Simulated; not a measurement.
**Simulated STM of Ir(110)-(3x1)-Mn surface alloy**

The cell holds 15 atoms: 14 Ir and 1 Mn. Cell: a = 3.840 Å, b = 8.146 Å, c = 22.731 Å, α = 90.0°, β = 90.0°, γ = 90.0°. Vacuum lies along c.

```yaml
method: plane-wave DFT, PBE, built-in PAW; Tersoff-Hamann images (and 1 further level or step)
program: unnamed code
settings_of_one_run: cutoff 420 eV, 16×8×1 k-mesh, Fermi-Dirac occupations, smearing width 0.05 eV, collinear spin, surface Ir(110)-(3x1)-Mn surface alloy, biases (-0.1, -0.5, -1, 0.1, 0.5, 1) V, heights (3, 4.5) Å, PAW set soft 2, starting moments on Mn, summing to 3.5 μB
cost: 4 runs, 37 min in all on 4 threads of Intel Xeon Platinum 8375C at 2.90GHz (Ice Lake), shared host (the runs of this entry)
notes: The run is spin-polarised, with a total moment of 1.94 μB a cell (absolute 5.44). The program’s warnings: stability check not made and xc potential rough in thin density. Windows of 0.1 eV or less hold few states of the mesh, so their images are sensitive to sampling. The in-plane cell was held at the value typed in, not relaxed. Spin-orbit coupling is left out, which matters for the bands of elements this heavy.
work_function: 4.59 eV
filled_states_sample_bias_minus_0p1_v_setpoint_the_mean_density_at_3_a: corrugation 0.66 Å, highest over Ir
filled_states_sample_bias_minus_0p1_v_setpoint_the_mean_density_at_4p5_a: corrugation 0.30 Å, highest over Ir
filled_states_sample_bias_minus_0p5_v_setpoint_the_mean_density_at_3_a: corrugation 0.60 Å, highest over Ir
filled_states_sample_bias_minus_0p5_v_setpoint_the_mean_density_at_4p5_a: corrugation 0.30 Å, highest over Ir
filled_states_sample_bias_minus_1_v_setpoint_the_mean_density_at_3_a: corrugation 0.55 Å, highest over Ir
filled_states_sample_bias_minus_1_v_setpoint_the_mean_density_at_4p5_a: corrugation 0.27 Å, highest over Ir
empty_states_sample_bias_plus_0p1_v_setpoint_the_mean_density_at_3_a: corrugation 0.69 Å, highest over Ir
empty_states_sample_bias_plus_0p1_v_setpoint_the_mean_density_at_4p5_a: corrugation 0.33 Å, highest over Ir
empty_states_sample_bias_plus_0p5_v_setpoint_the_mean_density_at_3_a: corrugation 0.89 Å, highest over Ir
empty_states_sample_bias_plus_0p5_v_setpoint_the_mean_density_at_4p5_a: corrugation 0.43 Å, highest 1.4 Å off the nearest upper atom (Ir)
empty_states_sample_bias_plus_1_v_setpoint_the_mean_density_at_3_a: corrugation 0.88 Å, highest over Ir
empty_states_sample_bias_plus_1_v_setpoint_the_mean_density_at_4p5_a: corrugation 0.42 Å, highest over Ir
```

The bright spots lie over Ir in the filled states and over Ir or, by bias and height, over a site between the upper atoms in the empty states, with corrugations from 0.27 to 0.89 Å. Between 3 and 5 Å the density falls as exp(−2κz) with κ from 1.09 to 1.21 Å⁻¹, so the current drops by a factor of 8.9 to 11 per ångström.

[Logs are printed without paths, hosts, clocks, repeated set-up lines and the standing remarks that a program may print on its own settings, such as how far it seeks lower states.]

[Hosts, paths, dates, database ids (printed as entryN), source tags and the programs' standing remarks are cut or masked in the printed files.]
